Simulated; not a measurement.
**From PBEsol to G0W0: CF/CF (chair multilayer)**

How far does one-shot GW move the PBEsol gap of CF/CF (chair multilayer)?

Main program and level: unnamed code; PBEsol, then G0W0 on it, plane waves, PAW.

**1. The starting structure**

The cell holds 8 atoms: 4 C and 4 F. Its edges and angles: a = 2.610 Å, b = 2.610 Å, c = 45.600 Å, α = 90.0°, β = 90.0°, γ = 120.0°. Regions: layer 1 (CF), 4 atoms (2 C and 2 F); layer 2 (CF), 4 atoms (2 C and 2 F). Vacuum lies along c.

The start is a generated structure, not a measured one. The Coulomb interaction is cut off across the vacuum.

The logs state that the PAW files were generated under PBE.

**2. Relaxation**

The structure is relaxed first.

This step: DFT, PBEsol-D3(BJ), plane waves, PAW; PAW set soft_1.

input.yaml

```yaml
crystal:
  lattice:
    - [2.61, 0.0, 0.0]
    - [-1.305, 2.2603263039, 0.0]
    - [0.0, 0.0, 45.6]
  atoms:
    - { symbol: C, position: [0.3333333333, 0.6666666667, 0.4401315789] }
    - { symbol: C, position: [0.6666666667, 0.3333333333, 0.4291666667] }
    - { symbol: F, position: [0.3333333333, 0.6666666667, 0.4703947368] }
    - { symbol: F, position: [0.6666666667, 0.3333333333, 0.3989035087] }
    - { symbol: C, position: [0.3333333333, 0.6666666667, 0.5708333333] }
    - { symbol: C, position: [0.6666666667, 0.3333333333, 0.5598684211] }
    - { symbol: F, position: [0.3333333333, 0.6666666667, 0.6010964913] }
    - { symbol: F, position: [0.6666666667, 0.3333333333, 0.5296052632] }
  periodic: [true, true, false]
kpoints:
  mp_grid: { grid: [9, 9, 1] }
hamiltonian:
  xc: pbesol
  dispersion: d3bj
  pseudopotentials: { kind: paw, paw: { folder: soft_1 }, xc_functional: pbe }
scf:
  occupations: { method: fermi_dirac, width: 0.02 }
relax:
  f_tol: 0.01
  max_steps: 100
  cell: {}
output:
  write_density: true
  write_potential: true
  elf: true
  volumetric_format: npy
```

The run is started by

```bash
> dft run input.yaml --threads 8 --pin off --max-ram 17510MiB --backend cpu --events-out ev --progress --plain --runs-dir out
```

Numbers of over 12 decimals in the logs are rounded to 6 here.

Log:

```text
Engine: dft, aarch64-unknown-linux-gnu
Pseudopotentials: kind: paw
Pseudopotential: C, paw, valence charge 4, recommended cutoff 420 eV (normal), soft_1/C.paw
Pseudopotential: F, paw, valence charge 7, recommended cutoff 420 eV (normal), soft_1/F.paw
Functional definition: PBEsol
  exchange = pbesol_x
  correlation = pbesol_c
Crystal: 8 atoms, lattice volume = 269.015 Å³
Basis set: ecut = 420 eV, 5391 PW (Γ), exchange–correlation on 36×36×640 points (8 copies of the dense FFT grid, shifted against one another)
Bands: 30, of which v1, the nominal top of the filled ones, is band 22 counted from 1 (21 counted from 0)
Symmetry: 12 space group operations
Space group: P-3m1 (ITA 164), of the structure as read, at distance tolerance 6.5e-5 Å
k-points: 12 of 81
Non-local potential: C, projectors of the file, l = 0: 2, l = 1: 2, l = 2: 1
Non-local potential: F, projectors of the file, l = 0: 2, l = 1: 2, l = 2: 1
PAW form: soft (Blöchl's): semilocal exchange-correlation on the pseudo side does not see the compensation charge
PAW frozen core: C, regenerated for the run's functional, and the local potential with it (the file was generated under x = pbe(κ = 0.804, μ = 0.219515), c = pbe(β = 0.066725))
PAW frozen core: F, regenerated for the run's functional, and the local potential with it (the file was generated under x = pbe(κ = 0.804, μ = 0.219515), c = pbe(β = 0.066725))
PAW one-centre angular grid: C, 110 points (default); XC on 64 Gauss nodes
PAW one-centre angular grid: F, 110 points (default); XC on 64 Gauss nodes
Initial density: superposition of atomic densities (neutral atoms: chi_scale 0, normalization atom)
Initial wavefunctions: pseudopotential atomic-orbital guess
Functional: x = pbesol(κ = 0.804, μ = 0.123457), c = pbesol(β = 0.046)
SCF iter   1: F=—  HF=-4186.275514 eV  |F-HF|=—  |Δ(HF+E_count)|=         —  Δρ=6.16e-2  dr2=4.44e0  ethr=3.10e-3  ⟨swp⟩=11.7  Hψ=2522  notcnv=0
preconditioner: auto → Resta (q_TF=auto, 2.018 Å⁻¹)  ε∞=1.7  [insulator: Δε(μ)=3.477 eV  Ē_g=18.574 eV  σ=0.020 eV  W_gap=1.00  n_scr=28 (ndim 8)  ℏωp=15.0 eV  f_vac=0.738  D(μ)=0.00/eV (n_scr^D=0)  ε∞_Penn≈1.7  vacuum switching on, ρ_ref=2.5e-2 e/Å³]
SCF iter   2: F=—  HF=-4185.092219 eV  |F-HF|=—  |Δ(HF+E_count)|=    1.18e0  Δρ=2.92e-2  dr2=8.15e-1  ethr=3.10e-3  ⟨swp⟩=2.7  Hψ=791  notcnv=0  defer=38
SCF iter   3: F=—  HF=-4184.924372 eV  |F-HF|=—  |Δ(HF+E_count)|=   1.68e-1  Δρ=1.17e-2  dr2=2.22e-1  ethr=1.85e-3  ⟨swp⟩=3.8  Hψ=835  notcnv=0  defer=40
SCF iter   4: F=—  HF=-4184.878131 eV  |F-HF|=—  |Δ(HF+E_count)|=   4.62e-2  Δρ=1.46e-3  dr2=2.25e-3  ethr=5.05e-4  ⟨swp⟩=3.3  Hψ=791  notcnv=0  defer=40
SCF iter   5: F=—  HF=-4184.878211 eV  |F-HF|=—  |Δ(HF+E_count)|=   8.07e-5  Δρ=3.05e-4  dr2=1.94e-4  ethr=5.12e-6  ⟨swp⟩=3.6  Hψ=974  notcnv=0  defer=40
SCF iter   6: F=—  HF=-4184.878214 eV  |F-HF|=—  |Δ(HF+E_count)|=   2.93e-6  Δρ=1.95e-4  dr2=1.23e-4  ethr=4.40e-7  ⟨swp⟩=3.2  Hψ=718  notcnv=0  defer=40
SCF iter   7: F=—  HF=-4184.878196 eV  |F-HF|=—  |Δ(HF+E_count)|=   1.82e-5  Δρ=5.45e-5  dr2=7.32e-6  ethr=2.79e-7  ⟨swp⟩=2.7  Hψ=477  notcnv=0  defer=40
SCF iter   8: F=—  HF=-4184.878273 eV  |F-HF|=—  |Δ(HF+E_count)|=   7.68e-5  Δρ=1.46e-5  dr2=3.45e-7  ethr=1.66e-8  ⟨swp⟩=3.1  Hψ=727  notcnv=0  defer=40
SCF iter   9: F=-4184.878273 eV  HF=-4184.878273 eV  |F-HF|=4.91e-9  |Δ(HF+E_count)|=   3.44e-8  Δρ=5.94e-6  dr2=3.51e-8  ethr=2.27e-10  ⟨swp⟩=13.4  Hψ=3269  notcnv=0
SCF 1 converged in 9 iterations: F = -4184.878273 eV  dr2 = 3.51e-8
  greatest PAW one-centre occupation: 0.933 electrons in one spin orbital (limit 2), on the F atom at site 7 (counted from 0), in its partial waves of l = 0
relax step   1: F+E_penalty+E_count = -4184.87827283 eV  Δ(F+E_penalty+E_count) = +0.000e0 eV  max|allowed force component| = 7.384e-1 eV/Å  Δτ_max = 0.0000 Å  P = -6.776 N/m  Ω = 269.015 Å³  fix = [c, alpha, beta]  reactions: c -0.000 N/m  (9 SCF iters, dr2 threshold 1.00e-7 eV, accepted)
[... from here on, the SCF cycles and remarks between the steps are left out ...]
relax step   2: F+E_penalty+E_count = -4184.93335184 eV  Δ(F+E_penalty+E_count) = -5.508e-2 eV  max|allowed force component| = 2.570e-1 eV/Å  Δτ_max = 0.0316 Å  P = -3.026 N/m  Ω = 265.444 Å³  energy of the carried Pulay correction = +4.512e-3 eV  fix = [c, alpha, beta]  reactions: c -0.000 N/m  (6 SCF iters, dr2 threshold 8.00e-7 eV, accepted)
relax step   3: F+E_penalty+E_count = -4184.94660455 eV  Δ(F+E_penalty+E_count) = -1.325e-2 eV  max|allowed force component| = 1.806e-2 eV/Å  Δτ_max = 0.0246 Å  P = +0.576 N/m  Ω = 262.096 Å³  energy of the carried Pulay correction = +8.798e-3 eV  fix = [c, alpha, beta]  reactions: c +0.000 N/m  (7 SCF iters, dr2 threshold 8.00e-7 eV, accepted)
relax step   4: F+E_penalty+E_count = -4184.94613914 eV  Δ(F+E_penalty+E_count) = +4.654e-4 eV  max|allowed force component| = 1.322e-2 eV/Å  Δτ_max = 0.0055 Å  P = -0.015 N/m  Ω = 262.664 Å³  energy of the carried Pulay correction = +8.067e-3 eV  fix = [c, alpha, beta]  reactions: c -0.000 N/m  (6 SCF iters, dr2 threshold 2.25e-7 eV, accepted)
relax step   5: F+E_penalty+E_count = -4184.94618254 eV  Δ(F+E_penalty+E_count) = -4.339e-5 eV  max|allowed force component| = 3.649e-3 eV/Å  Δτ_max = 0.0024 Å  P = -0.001 N/m  Ω = 262.644 Å³  energy of the carried Pulay correction = +8.093e-3 eV  fix = [c, alpha, beta]  reactions: c -0.000 N/m  (6 SCF iters, dr2 threshold 1.09e-8 eV, accepted)
relax step   6: F+E_penalty+E_count = -4184.93952176 eV  Δ(F+E_penalty+E_count) = +6.661e-3 eV  max|allowed force component| = 3.312e-3 eV/Å  Δτ_max = 0.0000 Å  P = -0.307 N/m  Ω = 262.644 Å³  fix = [c, alpha, beta]  reactions: c -0.000 N/m  stress off target by 3.07e-1 N/m on what of the cell is left free  SCF on the basis re-selected at this cell (its energy is not comparable with the rows above)  (7 SCF iters)
relax step   7: F+E_penalty+E_count = -4184.93995431 eV  Δ(F+E_penalty+E_count) = -4.325e-4 eV  max|allowed force component| = 1.169e-2 eV/Å  Δτ_max = 0.0047 Å  P = +0.012 N/m  Ω = 262.348 Å³  energy of the carried Pulay correction = +3.708e-4 eV  fix = [c, alpha, beta]  reactions: c +0.000 N/m  (6 SCF iters, dr2 threshold 6.36e-8 eV, accepted)
relax step   8: F+E_penalty+E_count = -4184.93994646 eV  Δ(F+E_penalty+E_count) = +7.846e-6 eV  max|allowed force component| = 1.035e-4 eV/Å  Δτ_max = 0.0008 Å  P = +0.000 N/m  Ω = 262.357 Å³  energy of the carried Pulay correction = +3.591e-4 eV  fix = [c, alpha, beta]  reactions: c +0.000 N/m  (6 SCF iters, dr2 threshold 8.54e-9 eV, accepted)
relax step   9: F+E_penalty+E_count = -4184.93963094 eV  Δ(F+E_penalty+E_count) = +3.155e-4 eV  max|allowed force component| = 1.306e-4 eV/Å  Δτ_max = 0.0000 Å  P = -0.006 N/m  Ω = 262.357 Å³  fix = [c, alpha, beta]  reactions: c -0.000 N/m  stress off target by 5.80e-3 N/m on what of the cell is left free  SCF on the basis re-selected at this cell (its energy is not comparable with the rows above)  (6 SCF iters)
basis re-selected at this cell: Δ(F+E_penalty+E_count) = +3.155e-4 eV, ΔP = -0.006 N/m vs the last step (what re-selecting the basis moved, of the pressure what is left beyond the Pulay correction that the steps carried, after the strain that the cell walked since its last selection, with what the two solves' SCF thresholds leave and, on support functions, any second-order correction that the steps lacked; it is no m [...]
WARN: The output density's exchange-correlation potential varies sharply where the density is thin. Do not read a vacuum level from v_tot or v_xc, or from such a field of the output density. On a cell that repeats whose density bears no net charge and no dipole along the vacuum's axis use v_es (v_loc + v_h of the components); under efield.dipole_correction with no amplitude use v_es + v_field, which holds any externa [...]
SCF converged after 6 iterations
Free energy (F): -4184.939631 eV
Harris-Foulkes:  -4184.939631 eV  (|F-HF|=1.32e-10)
Internal energy: -4184.939631 eV  (E = F + TS)
E sigma→0 (E₀):  -4184.939631 eV
Fermi energy:    -6.080664 eV
--- Per-component energies (eV) ---
  E_band       = -766.015489
  E_kinetic    = 1138.645305
  E_local      = -236652.331209  (includes V_loc(G=0)·N_el)
  E_nonlocal   = 441.848328
  E_hartree    = 117622.548595
  E_xc         = -487.863594
  E_vxc        = -619.635251  (∫ρ·V_xc dr)
  E_paw        = -1174.958495  (= ΣΔE_a)
  E_vpaw       = -319.642688  (= ΣTr[D̂ρ^β])
  E_aug_tail   = 0.002759  (compensation charges beyond the density's cutoff)
  E_ewald      = 114927.301165
  E_disp       = -0.386658  (pairwise vdW)
  E_core_change = 0.254173  (= ΣΔE_core)
  E_smearing   = -0.000000  (= −TS)
  E_closure    = 0.000000  (closes the sum)
  Σ components = -4184.939631   (vs F -4184.939631, Δ=0.00e0)
--- Forces (eV/Å), atoms counted from 1 ---
  atom   1  C      0.00000000     0.00000000    -0.00001346
  atom   2  C     -0.00000000    -0.00000000    -0.00006098
  atom   3  F      0.00000000    -0.00000000    -0.00001484
  atom   4  F      0.00000000     0.00000000     0.00013059
  atom   5  C     -0.00000000     0.00000000     0.00006098
  atom   6  C      0.00000000    -0.00000000     0.00001346
  atom   7  F      0.00000000    -0.00000000    -0.00013059
  atom   8  F      0.00000000     0.00000000     0.00001484
  max |Σ_I F_I| component: 6.48e-17 eV/Å
--- 2D stress c σ (N/m, compression-positive) ---
       -0.005800       0.000000      -0.000000
        0.000000      -0.005800       0.000000
       -0.000000       0.000000      -0.000000
  P = ½ c Tr σ = -0.0058 N/m
--- Band table (eV; the first three rows and the last of 12) ---
  k-point 0: bands = [... 18 lower, -7.5770, -7.5770, -7.5698, -7.5698, -4.6160, -4.3302, -0.1663, -0.1572, ... 4 higher]
  k-point 1: bands = [... 18 lower, -8.3587, -8.3507, -7.8681, -7.8577, -4.0003, -3.7218, -0.0820 (-0.0820°), -0.0502 (-0.0502°), ... 4 higher]
  k-point 2: bands = [... 18 lower, -9.7958, -9.7682, -8.4016, -8.3840, -3.0787, -2.8948, 0.1527 (0.1528°), 0.2960 (0.2961°), ... 4 higher]
  k-point 11: bands = [... 18 lower, -11.3440, -11.3440, -10.7654, -10.6859, 1.3839, 1.3839, 1.4447, 1.4447, ... 4 higher]
  ° read free of the cell's end (the report's vacuum.weakly_bound_levels)
--- Relaxed structure (7 steps of the walk, 7 accepted, 2 SCFs on fresh bases) ---
  F+E_penalty+E_count = -4184.93963094 eV   max|allowed force component| = 1.306e-4 eV/Å   (the final SCF, on the basis selected at the relaxed cell)
  cell:  # Å, volume = 262.3574 Å³
    - [2.577502, 0.0, 0]
    - [-1.288751, 2.232182, 0]
    - [0, 0, 45.6]
  atoms:
    - { symbol: C, position: [0.333333, 0.666667, 0.441101] }
    - { symbol: C, position: [0.666667, 0.333333, 0.430284] }
    - { symbol: F, position: [0.333333, 0.666667, 0.470996] }
    - { symbol: F, position: [0.666667, 0.333333, 0.400383] }
    - { symbol: C, position: [0.333333, 0.666667, 0.569716] }
    - { symbol: C, position: [0.666667, 0.333333, 0.558899] }
    - { symbol: F, position: [0.333333, 0.666667, 0.599617] }
    - { symbol: F, position: [0.666667, 0.333333, 0.529004] }
```

Wall time 9.7 s (8 threads of Arm Neoverse V1, shared host); peak memory 0.78 GiB.

The steps of the relaxation:

```csv
step,energy less that of the first step (eV),largest force component (eV/Å),volume (Å³)
1,0.0000,0.7384,269.01
2,-0.0551,0.2570,265.44
3,-0.0683,0.0181,262.10
4,-0.0679,0.0132,262.66
5,-0.0679,0.0036,262.64
6*,-0.0612,0.0033,262.64
7,-0.0617,0.0117,262.35
8,-0.0617,0.0001,262.36
9*,-0.0614,0.0001,262.36
```

Relaxation steps marked * repeat the geometry before them on a plane-wave basis chosen anew for their cell, so energy and pressure can jump there.

Forces are held to the 12 operations that the run works with; a distortion that breaks them can't arise in this run.

```
cell as run  before  after  change
      a (Å)   2.610  2.578  -1.2 %
      b (Å)   2.610  2.578  -1.2 %
```

The atoms that moved most (Å, along periodic axes as changes of fractional coordinates times the final cell, across vacuum about the mean position):

```csv
atom,dx,dy,dz,length
F7,0.000,0.000,-0.067,0.067
F4,0.000,0.000,0.067,0.067
C2,0.000,0.000,0.051,0.051
C5,0.000,0.000,-0.051,0.051
C6,0.000,0.000,-0.044,0.044
C1,0.000,0.000,0.044,0.044
F3,0.000,0.000,0.027,0.027
F8,0.000,0.000,-0.027,0.027
```

The program's warnings for this run: xc potential rough in thin density.

**3. Bands along the symmetry lines**

Levels along a band path and on the mesh show where this functional puts the band edges.

This step: DFT, PBEsol, plane waves, PAW; PAW set soft_1.

The cell differs from the one that the last finished run ended in (c 45.600 → 41.400 Å).

input.yaml

```yaml
crystal:
  lattice:
    - [2.5775015896, 0.0, 0.0]
    - [-1.2887507948, 2.2321818549, 0.0]
    - [0.0, 0.0, 41.4]
  atoms:
    - { symbol: C, position: [0.3333333333, 0.6666666667, 0.4351257723] }
    - { symbol: C, position: [0.6666666667, 0.3333333333, 0.4232115831] }
    - { symbol: F, position: [0.3333333333, 0.6666666667, 0.4680534091] }
    - { symbol: F, position: [0.6666666667, 0.3333333333, 0.3902764322] }
    - { symbol: C, position: [0.3333333333, 0.6666666667, 0.5767884169] }
    - { symbol: C, position: [0.6666666667, 0.3333333333, 0.5648742277] }
    - { symbol: F, position: [0.3333333333, 0.6666666667, 0.6097235678] }
    - { symbol: F, position: [0.6666666667, 0.3333333333, 0.5319465909] }
  periodic: [true, true, false]
kpoints:
  mp_grid: { grid: [9, 9, 1] }
  band_path:
    path:
      - [0, 0, 0]
      - [0.5, 0, 0]
      - [0.3333333333333, 0.3333333333333, 0]
      - [0, 0, 0]
    npoints: 10
hamiltonian:
  xc: pbesol
  pseudopotentials: { kind: paw, paw: { folder: soft_1 }, xc_functional: pbe }
scf:
  occupations: { method: fermi_dirac, width: 0.02 }
  n_extra_bands: 6
output:
  eigenvalues: true
  forces: true
  stress: true
  write_density: true
  write_potential: true
  elf: true
  volumetric_format: npy
```

Log:

```text
[...]
Crystal: 8 atoms, lattice volume = 238.193 Å³
Basis set: ecut = 420 eV, 4765 PW (Γ), exchange–correlation on 36×36×576 points (8 copies of the dense FFT grid, shifted against one another)
Bands: 28, of which v1, the nominal top of the filled ones, is band 22 counted from 1 (21 counted from 0)
Symmetry: 12 space group operations
[...]
k-points: 12 of 81
[...]
SCF iter   1: F=—  HF=-4186.014448 eV  |F-HF|=—  |Δ(HF+E_count)|=         —  Δρ=6.63e-2  dr2=4.53e0  ethr=3.10e-3  ⟨swp⟩=11.5  Hψ=2433  notcnv=0
[...]
SCF iter   9: F=-4184.552895 eV  HF=-4184.552895 eV  |F-HF|=5.08e-9  |Δ(HF+E_count)|=   2.32e-7  Δρ=4.88e-6  dr2=3.92e-8  ethr=2.27e-10  ⟨swp⟩=25.9  Hψ=3932  notcnv=0
SCF 1 converged in 9 iterations: F = -4184.552895 eV  dr2 = 3.92e-8
[...]
NSCF: frozen V_eff on 31 k-points
[...]
SCF converged after 9 iterations
Free energy (F): -4184.552895 eV
[...]
Internal energy: -4184.552895 eV  (E = F + TS)
E sigma→0 (E₀):  -4184.552895 eV
Fermi energy:    -6.080765 eV
[...]
--- Forces (eV/Å), atoms counted from 1 ---
  atom   1  C      0.00000000    -0.00000000    -0.00954539
  atom   2  C     -0.00000000     0.00000000    -0.01072344
  atom   3  F      0.00000000     0.00000000    -0.00384164
  atom   4  F     -0.00000000    -0.00000000    -0.01134522
  atom   5  C      0.00000000    -0.00000000     0.01072344
  atom   6  C     -0.00000000     0.00000000     0.00954539
  atom   7  F     -0.00000000     0.00000000     0.01134522
  atom   8  F      0.00000000    -0.00000000     0.00384164
  max |Σ_I F_I| component: 1.16e-17 eV/Å
--- 2D stress c σ (N/m, compression-positive) ---
        1.091222       0.000000       0.000000
        0.000000       1.091222       0.000000
        0.000000       0.000000       0.000000
  P = ½ c Tr σ = 1.0912 N/m
--- Band table (eV; the first three rows and the last of 12) ---
  k-point 0: bands = [... 18 lower, -7.5771, -7.5771, -7.5699, -7.5699, -4.6161, -4.3303, -0.1577, -0.1481, ... 2 higher]
  k-point 1: bands = [... 18 lower, -8.3588, -8.3508, -7.8683, -7.8578, -4.0005, -3.7220, -0.0819 (-0.0822°), -0.0500 (-0.0504°), ... 2 higher]
  k-point 2: bands = [... 18 lower, -9.7959, -9.7683, -8.4018, -8.3842, -3.0789, -2.8949, 0.1526 (0.1526°), 0.2959 (0.2959°), ... 2 higher]
  k-point 11: bands = [... 18 lower, -11.3442, -11.3442, -10.7655, -10.6860, 1.3836, 1.3836, 1.4446, 1.4446, ... 2 higher]
  ° read free of the cell's end (the report's vacuum.weakly_bound_levels)
```

Elapsed: 2.1 s, on 8 threads; peak memory 0.71 GiB; 15 s of CPU time.

In the SCF lines HF is the Harris–Foulkes energy and dr2 the Hartree energy of the density residual, in eV; the loop may stop once dr2 is under the threshold and the program's other checks hold. Hψ counts applications of the Hamiltonian.

Numbers from this step:

* filled bands: 22
* gap: 2.954 eV
* valence top at: Γ
* conduction bottom at: Γ
* least direct gap: 2.954 eV
* cell height: 41.40 Å
* thickness between outer atoms: 9.085 Å
* ionisation potential (top face): 7.569 eV
* electron affinity (top face): 4.616 eV

Over mesh and path the gap is 2.954 eV, direct, at k = Γ. The program's warnings for this run: xc potential rough in thin density.

The electronic bands at the labelled points (eV, zero at the top of the highest nominally filled band):

```
  point  band 19  band 20  band 21  band 22  band 23  band 24  band 25  band 26
      Γ    -0.01    -0.01     0.00     0.00     2.95     3.24     7.41     7.42
halfway    -2.58    -2.54    -0.95    -0.94     4.67     4.82     7.82     7.99
      M    -3.73    -3.70    -1.51    -1.48     5.33     5.36     8.80     8.88
halfway    -3.89    -3.82    -2.31    -2.27     7.31     7.35     9.05     9.23
      K    -3.77    -3.77    -3.20    -3.12     8.95     8.95     9.01     9.01
halfway    -2.60    -2.57    -1.61    -1.58     5.52     5.69     8.84     8.90
      Γ    -0.01    -0.01     0.00     0.00     2.95     3.24     7.42     7.42
```

Valence density in the ca plane at fractional y = 0.333, with atoms of C and F within 0.2 Å of it. It is the smooth field of the valence electrons, not physical close to the nuclei.

Ten steps, logarithmic in the rise over the least value, from '0' (0 e/Å³) to '9' (12 e/Å³), each cell a mean:
```
00000000000000000025654454321210002565445432
00000000000000000147975555311100013798555531
00000000000000000148986555310000014898655531
00000000000000000137875555311110003687555531
00000000000000000024543454322220002454345432
00000000000000000001222344323431000122124432
00000000000000000001111234334431000111123433
00000000000000000012222344323321001222234432
```
Columns run along c (16.0 Å, from fractional 0.21 to 0.60 of the cell), rows up along a (2.6 Å). Atoms in or near the plane, at fractional coordinates: C at (0.42, 0.67), F at (0.39, 0.67), C at (0.56, 0.67), F at (0.53, 0.67).

Electrostatic potential energy in the ca plane at fractional y = 0.333, with atoms of C and F within 0.2 Å of it. With pseudopotentials it is smooth inside the atoms' cores, unlike the true potential.

Values in eV, 5 rows by 16 columns, each cell a mean:
```
  0   0   0   0   0   0  -3 -30 -30 -18  -3   0  -6 -29 -33 -13
  0   0   0   0   0   0  -8 -51 -48 -28  -3   0 -14 -50 -51 -21
  0   0   0   0   0   0  -3 -27 -29 -17  -3   0  -5 -27 -31 -13
  0   0   0   0   0   0   0  -3  -9 -13  -7  -1   0  -3 -10 -12
  0   0   0   0   0   0   0  -3  -9 -13  -6  -1   0  -3 -10 -12
```
Columns run along c (16.0 Å, from fractional 0.21 to 0.60 of the cell; values clipped at the 3rd and 97th percentile), rows up along a (2.6 Å). Atoms in or near the plane, at fractional coordinates: C at (0.42, 0.67), F at (0.39, 0.67), C at (0.56, 0.67), F at (0.53, 0.67).

(Continued in part 2 of 2.)

[Paths, hosts, dates, memory and timing lines, banners, echoed tables and standing remarks are left out of the program output.]

[Logs are printed without paths, hosts, clocks, repeated set-up lines and the standing remarks that a program may print on its own settings, such as how far it seeks lower states.]

[Runs of the session that timed out or met a known fault of the program may be left out.]

[Cells called generated may have been cut or substituted from an entry of the Crystallography Open Database or the Materials Project.]

[Hosts, paths, dates, database ids (printed as entryN), source tags and the programs' standing remarks are cut or masked in the printed files.]
